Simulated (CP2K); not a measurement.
Two runs for the O K edge of carbon dioxide. Run A: CP2K XAS_TDP, all-electron GAPW, PBEh(45%), aug-cc-pVTZ, TDA, no relativity. Run B differs in one setting.

First lines with a strength over 0.0015. A:

| atom | energy (eV) | states | strength, one atom |
| --- | --- | --- | --- |
| O1 (bonded to C), 2 alike | 530.55 | 2 | 0.0724 |
|  | 531.84 | 1 | 0.0128 |
|  | 534.51 | 1 | 0.0102 |
|  | 535.53 | 1 | 0.0094 |
|  | 536.69 | 3 | 0.0050 |

B:

| atom | energy (eV) | states | strength, one atom |
| --- | --- | --- | --- |
| O1 (bonded to C), 2 alike | 530.38 | 2 | 0.0733 |
|  | 532.06 | 1 | 0.0194 |
|  | 536.66 | 1 | 0.0121 |
|  | 536.72 | 2 | 0.0037 |
|  | 539.66 | 1 | 0.0248 |

**Question.** Which was it: the functional, the basis, scalar relativity switched on, GW2X switched on?

The basis (basis from aug-cc-pVTZ to pc-2; the lines alone don't name the new value). A basis moves diffuse and continuum lines far more than the leading valence line. Against PBEh(45%) in aug-cc-pVTZ, the leading line moves by -0.17 eV, to 530.38 eV. The next line of O1 over the strength cut lies 1.68 eV higher, against 1.29.

Run times and hardware (CP2K, PBEh(45%), all-electron, CO2, 3 atoms), all on 2 threads of Arm Neoverse V1, shared host:

| run | basis | wall time |
| --- | --- | --- |
| core-level spectrum | aug-cc-pVTZ | 30 s |
| core-level spectrum (altered settings) | pc-2 | 20 s |

[Hosts, paths, dates, database ids (printed as entryN), source tags and the programs' standing remarks are cut or masked in the printed files.]
